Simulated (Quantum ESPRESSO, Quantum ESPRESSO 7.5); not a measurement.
# 1T-PtTe2, 1 layer: solver and mixing choices

Aim: which eigensolver and mixing brings 1T-PtTe2, 1 layer to self-consistency fastest, and whether the result stays the same.

Calculated with Quantum ESPRESSO 7.5; plane-wave DFT, PBE, GBRV ultrasoft pseudopotentials.

### 1. Starting point

The cell holds 3 atoms: 2 Te and 1 Pt. Its edges and angles: a = 4.020 Å, b = 4.020 Å, c = 19.448 Å, α = 90.0°, β = 90.0°, γ = 120.0°. It derives from PtTe2. Vacuum lies along c.

As a file:

```cif
data_structure
_symmetry_space_group_name_H-M 'P 1'
_symmetry_Int_Tables_number 1
_cell_length_a 4.0200
_cell_length_b 4.0200
_cell_length_c 19.4483
_cell_angle_alpha 90.000
_cell_angle_beta 90.000
_cell_angle_gamma 120.000
_cell_volume 272.19
loop_
_atom_site_label
_atom_site_type_symbol
_atom_site_fract_x
_atom_site_fract_y
_atom_site_fract_z
_atom_site_occupancy
Te1 Te 0.66667 0.33333 0.93706 1
Pt2 Pt 0.00000 0.00000 0.00000 1
Te3 Te 0.33333 0.66667 0.06294 1
```

### 2. Ground state: david, local-TF mixing, beta 0.4, history 8

The first run is the reference of the series.

File c0.in:

```
&control
  prefix = 'c0'
  outdir = './out'
  pseudo_dir = './pseudo'
  calculation = 'scf'
  tprnfor = .true.
/
&system
  ibrav = 0
  nat = 3
  ntyp = 2
  ecutwfc = 40
  ecutrho = 200
  occupations = 'smearing'
  smearing = 'fd'
  degauss = 0.004
  assume_isolated = 'esm'
  esm_bc = 'bc1'
/
&electrons
  conv_thr = 1e-07
  mixing_beta = 0.4
  electron_maxstep = 80
  mixing_mode = 'local-TF'
  diagonalization = 'david'
  mixing_ndim = 8
/
ATOMIC_SPECIES
  Te  127.6000  te_pbe_v1.uspp.F.UPF
  Pt  195.0840  pt_pbe_v1.4.uspp.F.UPF
CELL_PARAMETERS angstrom
  4.02000000000000 0.00000000000000 0.00000000000000
  -2.01000000000000 3.48142212321344 0.00000000000000
  0.00000000000000 0.00000000000000 19.44832677557552
ATOMIC_POSITIONS crystal
  Te  0.666666666667 0.333333333333 -0.062944406576
  Pt  0.000000000000 0.000000000000 0.000000000000
  Te  0.333333333333 0.666666666667 0.062944406576
K_POINTS automatic
  6 6 1 0 0 0
```

The run is started by

```bash
> OMP_NUM_THREADS=1 mpirun -n 4 pw.x -nk 2 -in c0.in > c0.out
```

The log of the run:

```text
Program PWSCF v.7.5 starts
[citation notice left out]

     Parallel version (MPI & OpenMP), running on       4 processor cores
     Number of MPI processes:                 4
     Threads/MPI process:                     1

     MPI processes distributed on     1 nodes
[...]
Current dimensions of program PWSCF are:
     Max number of different atomic species (ntypx) = 10
     Max number of k-points (npk) =  40000
     Max angular momentum in pseudopotentials (lmaxx) =  4
     Message from routine setup:
     using ibrav=0 with symmetry is DISCOURAGED, use correct ibrav instead

     K-points division:     npool     =       2
     R & G space division:  proc/nbgrp/npool/nimage =       2
     Subspace diagonalization in iterative solution of the eigenvalue problem:
     a serial algorithm will be used

     Parallelization info
     --------------------
     sticks:   dense  smooth     PW     G-vecs:    dense   smooth      PW
     Min         402     324     93                43844    31433    5045
     Max         403     325     94                43849    31438    5062
     Sum         805     649    187                87693    62871   10107

     Using Slab Decomposition

     bravais-lattice index     =            0
     lattice parameter (alat)  =       7.5967  a.u.
     unit-cell volume          =    1836.7988 (a.u.)^3
     number of atoms/cell      =            3
     number of atomic types    =            2
     number of electrons       =        28.00
     number of Kohn-Sham states=           18
     kinetic-energy cutoff     =      40.0000  Ry
     charge density cutoff     =     200.0000  Ry
     scf convergence threshold =      1.0E-07
     mixing beta               =       0.4000
     number of iterations used =            8  local-TF  mixing
     Exchange-correlation=  SLA  PW   PBX  PBC
                           (   1   4   3   4   0   0   0)

     Effective Screening Medium Method
     =================================
     Boundary Conditions: Vacuum-Slab-Vacuum
     total charge in unit cell        =   0.0000
     grid points for fit at edges     =        4

     celldm(1)=   7.596699  celldm(2)=   0.000000  celldm(3)=   0.000000
     celldm(4)=   0.000000  celldm(5)=   0.000000  celldm(6)=   0.000000

     crystal axes: (cart. coord. in units of alat)
               a(1) = (   1.000000   0.000000   0.000000 )
               a(2) = (  -0.500000   0.866025   0.000000 )
               a(3) = (   0.000000   0.000000   4.837892 )

     reciprocal axes: (cart. coord. in units 2 pi/alat)
               b(1) = (  1.000000  0.577350 -0.000000 )
               b(2) = (  0.000000  1.154701  0.000000 )
               b(3) = (  0.000000 -0.000000  0.206702 )

     PseudoPot. # 1 for Te read from file:
     ./pseudo/te_pbe_v1.uspp.F.UPF
     Pseudo is Ultrasoft + core correction, Zval =  6.0
     Generated by new atomic code, or converted to UPF format
     Using radial grid of  891 points,  5 beta functions with:
                l(1) =   0
                l(2) =   0
                l(3) =   1
                l(4) =   1
                l(5) =   2
     Q(r) pseudized with  6 coefficients,  rinner =    1.800   1.800   1.800
                                                       1.800   1.800

     PseudoPot. # 2 for Pt read from file:
     ./pseudo/pt_pbe_v1.4.uspp.F.UPF
     Pseudo is Ultrasoft + core correction, Zval = 16.0
     Generated by new atomic code, or converted to UPF format
     Using radial grid of  985 points,  6 beta functions with:
                l(1) =   0
                l(2) =   0
                l(3) =   1
                l(4) =   1
                l(5) =   2
                l(6) =   2
     Q(r) pseudized with  8 coefficients,  rinner =    1.300   1.300   1.300
                                                       1.300   1.300

     atomic species   valence    mass     pseudopotential
     Te                6.00   127.60000     Te( 1.00)
     Pt               16.00   195.08400     Pt( 1.00)

     12 Sym. Ops., with inversion, found

   Cartesian axes

     site n.     atom                  positions (alat units)
         1        Te     tau(   1) = (   0.5000000   0.2886751  -0.3045183  )
         2        Pt     tau(   2) = (   0.0000000   0.0000000   0.0000000  )
         3        Te     tau(   3) = (  -0.0000000   0.5773503   0.3045183  )

     number of k points=     7  Fermi-Dirac smearing, width (Ry)=  0.0040
                       cart. coord. in units 2pi/alat
        k(    1) = (   0.0000000   0.0000000   0.0000000), wk =   0.0555556
        k(    2) = (   0.0000000   0.1924501   0.0000000), wk =   0.3333333
        k(    3) = (   0.0000000   0.3849002   0.0000000), wk =   0.3333333
        k(    4) = (   0.0000000  -0.5773503   0.0000000), wk =   0.1666667
        k(    5) = (   0.1666667   0.2886751   0.0000000), wk =   0.3333333
        k(    6) = (   0.1666667   0.4811252   0.0000000), wk =   0.6666667
        k(    7) = (   0.3333333   0.5773503   0.0000000), wk =   0.1111111

     Dense  grid:    87693 G-vectors     FFT dimensions: (  36,  36, 180)

     Smooth grid:    62871 G-vectors     FFT dimensions: (  32,  32, 150)

     Estimated max dynamical RAM per process >     101.68 MB

     Estimated total dynamical RAM >     385.32 MB

     Initial potential from superposition of free atoms

     starting charge      27.4996, renormalised to      28.0000

     negative rho (up, down):  1.786E-01 0.000E+00
     Starting wfcs are   20 randomized atomic wfcs

     total cpu time spent up to now is        0.7 secs

     per-process dynamical memory:    37.8 Mb

     Self-consistent Calculation

     iteration #  1     ecut=    40.00 Ry     beta= 0.40
     Davidson diagonalization with overlap
     ethr =  1.00E-02,  avg # of iterations =  7.7

     negative rho (up, down):  1.661E-01 0.000E+00

     total cpu time spent up to now is        1.5 secs

     total energy              =    -263.69626819 Ry
     estimated scf accuracy    <       1.24535959 Ry

     iteration #  2     ecut=    40.00 Ry     beta= 0.40
[...]
negative rho (up, down):  1.621E-01 0.000E+00

[...]
total energy              =    -263.58968486 Ry
     estimated scf accuracy    <       0.43130827 Ry

     iteration #  3     ecut=    40.00 Ry     beta= 0.40
[...]
negative rho (up, down):  1.720E-01 0.000E+00

[...]
total energy              =    -263.68284018 Ry
     estimated scf accuracy    <       0.00731380 Ry

     iteration #  4     ecut=    40.00 Ry     beta= 0.40
[...]
c_bands:  2 eigenvalues not converged
     c_bands:  2 eigenvalues not converged
     c_bands:  1 eigenvalues not converged
[...]
negative rho (up, down):  1.734E-01 0.000E+00

[...]
total energy              =    -263.73575505 Ry
     estimated scf accuracy    <       0.01630063 Ry

     iteration #  5     ecut=    40.00 Ry     beta= 0.40
[...]
c_bands:  1 eigenvalues not converged
     c_bands:  2 eigenvalues not converged
[...]
negative rho (up, down):  1.758E-01 0.000E+00

[...]
total energy              =    -263.73351359 Ry
     estimated scf accuracy    <       0.01054242 Ry

     iteration #  6     ecut=    40.00 Ry     beta= 0.40
[...]
negative rho (up, down):  1.721E-01 0.000E+00

[...]
total energy              =    -263.73322369 Ry
     estimated scf accuracy    <       0.00433361 Ry

     iteration #  7     ecut=    40.00 Ry     beta= 0.40
[...]
negative rho (up, down):  1.702E-01 0.000E+00

[...]
total energy              =    -263.73283047 Ry
     estimated scf accuracy    <       0.00251777 Ry

     iteration #  8     ecut=    40.00 Ry     beta= 0.40
[...]
negative rho (up, down):  1.699E-01 0.000E+00

[...]
total energy              =    -263.73352232 Ry
     estimated scf accuracy    <       0.00023835 Ry

     iteration #  9     ecut=    40.00 Ry     beta= 0.40
[...]
c_bands:  2 eigenvalues not converged
     c_bands:  2 eigenvalues not converged
[...]
negative rho (up, down):  1.699E-01 0.000E+00

[...]
total energy              =    -263.73385747 Ry
     estimated scf accuracy    <       0.00010417 Ry

     iteration # 10     ecut=    40.00 Ry     beta= 0.40
[...]
negative rho (up, down):  1.676E-01 0.000E+00

[...]
total energy              =    -263.73390759 Ry
     estimated scf accuracy    <       0.00015647 Ry

     iteration # 11     ecut=    40.00 Ry     beta= 0.40
[...]
c_bands:  1 eigenvalues not converged
[...]
negative rho (up, down):  1.674E-01 0.000E+00

[...]
total energy              =    -263.73394932 Ry
     estimated scf accuracy    <       0.00004172 Ry

     iteration # 12     ecut=    40.00 Ry     beta= 0.40
[...]
negative rho (up, down):  1.675E-01 0.000E+00

[...]
total energy              =    -263.73395316 Ry
     estimated scf accuracy    <       0.00002792 Ry

     iteration # 13     ecut=    40.00 Ry     beta= 0.40
[...]
negative rho (up, down):  1.672E-01 0.000E+00

[...]
total energy              =    -263.73400877 Ry
     estimated scf accuracy    <       0.00000174 Ry

     iteration # 14     ecut=    40.00 Ry     beta= 0.40
[...]
negative rho (up, down):  1.671E-01 0.000E+00

[...]
total energy              =    -263.73402952 Ry
     estimated scf accuracy    <       0.00002954 Ry

     iteration # 15     ecut=    40.00 Ry     beta= 0.40
[...]
negative rho (up, down):  1.671E-01 0.000E+00

[...]
total energy              =    -263.73402612 Ry
     estimated scf accuracy    <       0.00002696 Ry

     iteration # 16     ecut=    40.00 Ry     beta= 0.40
[...]
negative rho (up, down):  1.672E-01 0.000E+00

[...]
total energy              =    -263.73401667 Ry
     estimated scf accuracy    <       0.00001112 Ry

     iteration # 17     ecut=    40.00 Ry     beta= 0.40
[...]
negative rho (up, down):  1.671E-01 0.000E+00

[...]
total energy              =    -263.73401583 Ry
     estimated scf accuracy    <       0.00000212 Ry

     iteration # 18     ecut=    40.00 Ry     beta= 0.40
[...]
negative rho (up, down):  1.671E-01 0.000E+00

[...]
total energy              =    -263.73402750 Ry
     estimated scf accuracy    <       0.00000050 Ry

     iteration # 19     ecut=    40.00 Ry     beta= 0.40
[...]
negative rho (up, down):  1.671E-01 0.000E+00

[...]
total energy              =    -263.73402756 Ry
     estimated scf accuracy    <       0.00000016 Ry

     iteration # 20     ecut=    40.00 Ry     beta= 0.40
[...]
negative rho (up, down):  1.671E-01 0.000E+00

[...]
End of self-consistent calculation

          k = 0.0000 0.0000 0.0000 (  7903 PWs)   bands (ev):

   -58.2588 -58.2588 -58.0407 -18.4885 -15.6072 -10.7757 -10.7757 -10.0842
    -8.5642  -8.5642  -6.5024  -5.3666  -5.0885  -5.0885  -2.3391  -2.3391
    -1.1652  -0.9503

          k = 0.0000 0.1925 0.0000 (  7861 PWs)   bands (ev):

   -58.2601 -58.2591 -58.0405 -18.1678 -15.7010 -10.7216 -10.5866  -9.8724
    -8.8459  -8.6982  -7.2498  -5.7664  -5.4968  -4.8359  -3.7434  -2.5948
    -0.5964  -0.4093

          k = 0.0000 0.3849 0.0000 (  7837 PWs)   bands (ev):

   -58.2628 -58.2597 -58.0401 -17.3268 -15.9547 -10.8793 -10.1890  -9.8381
    -9.0810  -8.7392  -7.9436  -6.9009  -6.6656  -5.4521  -3.5115  -2.5119
    -1.3948   0.3407

          k = 0.0000-0.5774 0.0000 (  7834 PWs)   bands (ev):

   -58.2641 -58.2600 -58.0398 -16.4395 -16.4262 -11.6055 -10.0286  -9.2648
    -9.0457  -8.2983  -8.2115  -7.6519  -7.3451  -6.2598  -2.9287  -2.3922
    -1.5681   0.2180

          k = 0.1667 0.2887 0.0000 (  7849 PWs)   bands (ev):

   -58.2619 -58.2598 -58.0402 -17.5834 -15.8642 -10.5586 -10.3352  -9.8596
    -9.0803  -8.9581  -8.0194  -6.4600  -6.4025  -4.8172  -3.5503  -3.4523
    -0.0797   0.1464

          k = 0.1667 0.4811 0.0000 (  7830 PWs)   bands (ev):

   -58.2634 -58.2607 -58.0398 -16.7098 -16.1359 -11.1927 -10.2336  -9.8037
    -8.9467  -8.7597  -8.2497  -7.5609  -6.8288  -5.9143  -3.4689  -2.9686
    -0.6008   0.9623

[...]
the Fermi energy is    -4.2674 ev

!    total energy              =    -263.73402924 Ry
     estimated scf accuracy    <       0.00000006 Ry
     smearing contrib. (-TS)   =      -0.00000207 Ry
     internal energy E=F+TS    =    -263.73402718 Ry

     The total energy is F=E-TS. E is the sum of the following terms:
     one-electron contribution =     346.11094144 Ry
     hartree contribution      =    -174.13031929 Ry
     xc contribution           =     -85.96921600 Ry
     ewald contribution        =    -349.74543332 Ry

     convergence has been achieved in  20 iterations

     negative rho (up, down):  1.671E-01 0.000E+00

     Forces acting on atoms (cartesian axes, Ry/au):

     atom    1 type  1   force =     0.00000000   -0.00000000   -0.08482526
     atom    2 type  2   force =    -0.00000000    0.00000000    0.00000000
     atom    3 type  1   force =    -0.00000000    0.00000000    0.08482526

     Total force =     0.119961     Total SCF correction =     0.000505

[...]
=------------------------------------------------------------------------------=
   JOB DONE.
=------------------------------------------------------------------------------=
[...]
```

Wall time 20 s (4 MPI ranks of Arm Neoverse V1, shared host); peak memory 0.63 GiB.

Numbers from this step:

```
free energy                                                    : -3588.2843 eV
Fermi energy                                                   : -4.267 eV
valence top, on the run's zero                                 : -4.817 eV
conduction bottom, on the run's zero                           : -3.743 eV
gap by band count                                              : 1.074 eV
vacuum line at the lower end of the cell, over the valence top : 4.817 eV
vacuum line at the upper end of the cell, over the valence top : 4.817 eV
```

Electrostatic potential energy of an electron; zero at the highest filled level of the SCF mesh. The potential energy, planar mean by z:

| z (Å) | potential energy, planar mean (eV) |
| --- | --- |
| -9.5 | 4.82 |
| -9.0 | 4.82 |
| -8.5 | 4.82 |
| -8.0 | 4.82 |
| -7.5 | 4.82 |
| -7.0 | 4.82 |
| -6.5 | 4.82 |
| -6.0 | 4.82 |
| -5.5 | 4.82 |
| -5.0 | 4.81 |
| -4.5 | 4.81 |
| -4.0 | 4.78 |
| -3.5 | 4.70 |
| -3.0 | 4.38 |
| -2.5 | 3.18 |
| -2.0 | 2.52 |
| -1.5 | 14.1 |
| -1.0 | 13.6 |
| -0.5 | -5.91 |
| 0.0 | -12.9 |
| 0.5 | -5.91 |
| 1.0 | 13.6 |
| 1.5 | 14.1 |
| 2.0 | 2.52 |
| 2.5 | 3.18 |
| 3.0 | 4.38 |
| 3.5 | 4.70 |
| 4.0 | 4.78 |
| 4.5 | 4.81 |
| 5.0 | 4.81 |
| 5.5 | 4.82 |
| 6.0 | 4.82 |
| 6.5 | 4.82 |
| 7.0 | 4.82 |
| 7.5 | 4.82 |
| 8.0 | 4.82 |
| 8.5 | 4.82 |
| 9.0 | 4.82 |
| 9.5 | 4.82 |

The program's own clock; routines nest. Time by routine:

| routine | wall time (s) | calls |
| --- | --- | --- |
| PWSCF | 19.18 | 1 |
| electrons | 18.27 | 1 |
| c_bands | 8.93 | 20 |
| cegterg | 8.15 | 80 |
| h_psi | 5.71 | 679 |
| vloc_psi | 4.73 | 679 |
| fftw | 4.67 | 11908 |
| mix_rho | 3.34 | 20 |
| sum_band | 3.1 | 20 |
| newd | 2.06 | 21 |
| ffts | 1.68 | 2378 |
| v_of_rho | 0.94 | 21 |
| calbec | 0.61 | 775 |
| init_run | 0.53 | 1 |

The vacuum levels are read from the outermost 0.7 Å of the cell on either side.

The run needed 20 iterations to bring the estimated error under 1e-07 Ry; the largest force on any atom, held or free, is 2.18 eV/Å, so this geometry is far from relaxed and its levels are not those of the real material.

Inside the slab this potential holds the local part of the pseudopotentials, which can be repulsive at the nuclei; only its value in the vacuum has a meaning of its own.

### 3. SCF with pw.x: david, plain mixing, beta 0.4, history 8

c1.in, as its differences from the input of step 2:

```diff
@@ -1,3 +1,3 @@
 &control
-  prefix = 'c0'
+  prefix = 'c1'
   outdir = './out'
@@ -23,3 +23,3 @@
   electron_maxstep = 80
-  mixing_mode = 'local-TF'
+  mixing_mode = 'plain'
   diagonalization = 'david'
```

The run is started by

```bash
> OMP_NUM_THREADS=1 mpirun -n 4 pw.x -nk 2 -in c1.in > c1.out
```

The log of the run:

```text
[banner, memory and clock lines left out]
Program PWSCF v.7.5 starts
[...]
Message from routine setup:
[...]
number of electrons       =        28.00
     number of Kohn-Sham states=           18
     kinetic-energy cutoff     =      40.0000  Ry
     charge density cutoff     =     200.0000  Ry
[...]
number of k points=     7  Fermi-Dirac smearing, width (Ry)=  0.0040
[...]
Dense  grid:    87693 G-vectors     FFT dimensions: (  36,  36, 180)
[...]
negative rho (up, down):  1.786E-01 0.000E+00
     Starting wfcs are   20 randomized atomic wfcs
[...]
negative rho (up, down):  1.683E-01 0.000E+00
[...]
estimated scf accuracy    <       1.24535959 Ry
[...]
negative rho (up, down):  1.688E-01 0.000E+00
[...]
estimated scf accuracy    <       0.30338920 Ry
[...]
negative rho (up, down):  1.667E-01 0.000E+00
[...]
estimated scf accuracy    <       0.02522073 Ry
[...]
negative rho (up, down):  1.661E-01 0.000E+00
[...]
estimated scf accuracy    <       0.02568932 Ry
[...]
negative rho (up, down):  1.666E-01 0.000E+00
[...]
estimated scf accuracy    <       0.00340587 Ry
[...]
negative rho (up, down):  1.669E-01 0.000E+00
[...]
estimated scf accuracy    <       0.00222970 Ry
[...]
negative rho (up, down):  1.670E-01 0.000E+00
[...]
estimated scf accuracy    <       0.00053348 Ry
[...]
negative rho (up, down):  1.671E-01 0.000E+00
[...]
estimated scf accuracy    <       0.00011478 Ry
[...]
negative rho (up, down):  1.670E-01 0.000E+00
[...]
estimated scf accuracy    <       0.00014791 Ry
[...]
negative rho (up, down):  1.671E-01 0.000E+00
[...]
estimated scf accuracy    <       0.00002016 Ry
[...]
negative rho (up, down):  1.671E-01 0.000E+00
[...]
estimated scf accuracy    <       0.00001501 Ry
[...]
negative rho (up, down):  1.671E-01 0.000E+00
[...]
estimated scf accuracy    <       0.00001034 Ry
[...]
negative rho (up, down):  1.671E-01 0.000E+00
[...]
estimated scf accuracy    <       0.00001693 Ry
[...]
negative rho (up, down):  1.671E-01 0.000E+00
[...]
estimated scf accuracy    <       0.00000088 Ry
[...]
negative rho (up, down):  1.671E-01 0.000E+00
[...]
estimated scf accuracy    <       0.00000146 Ry
[...]
negative rho (up, down):  1.671E-01 0.000E+00
[...]
the Fermi energy is    -4.2678 ev
!    total energy              =    -263.73402918 Ry
     estimated scf accuracy    <       0.00000002 Ry
     smearing contrib. (-TS)   =      -0.00000207 Ry
     internal energy E=F+TS    =    -263.73402711 Ry
[...]
one-electron contribution =     346.11968471 Ry
     hartree contribution      =    -174.13922320 Ry
     xc contribution           =     -85.96905531 Ry
     ewald contribution        =    -349.74543332 Ry
     convergence has been achieved in  16 iterations
     negative rho (up, down):  1.671E-01 0.000E+00
[...]
Total force =     0.120334     Total SCF correction =     0.000226
[...]
```

The job ended after 13 s (4 MPI ranks; peak memory 0.42 GiB; 53 s of CPU time).

Read from the output:

```
Fermi energy                                                   : -4.268 eV
valence top, on the run's zero                                 : -4.818 eV
conduction bottom, on the run's zero                           : -3.744 eV
vacuum line at the lower end of the cell, over the valence top : 4.818 eV
vacuum line at the upper end of the cell, over the valence top : 4.818 eV
```

The program's own clock; routines nest. Time by routine:

| routine | wall time (s) | calls |
| --- | --- | --- |
| PWSCF | 12.85 | 1 |
| electrons | 11.93 | 1 |
| c_bands | 6.92 | 16 |
| cegterg | 6.41 | 64 |
| h_psi | 4.53 | 516 |
| vloc_psi | 3.77 | 516 |
| fftw | 3.74 | 9272 |
| sum_band | 2.55 | 16 |
| newd | 1.7 | 17 |
| v_of_rho | 0.77 | 17 |
| init_run | 0.54 | 1 |
| calbec | 0.49 | 596 |
| fft | 0.41 | 230 |
| h_psi:calbec | 0.38 | 516 |

Counted from each run's own zero (the valence top), the vacuum level differs from the first run's by +1 meV.

(Continued in part 2 of 3.)

[Logs are printed without paths, hosts, clocks, repeated set-up lines and the standing remarks that a program may print on its own settings, such as how far it seeks lower states.]

[Hosts, paths, dates, database ids (printed as entryN), source tags and the programs' standing remarks are cut or masked in the printed files.]

[Maps of the electrostatic potential energy from the unnamed code leave out the sawtooth potential of an applied field or a dipole correction, so their vacuum need not be flat; planar profiles and work functions include it.]
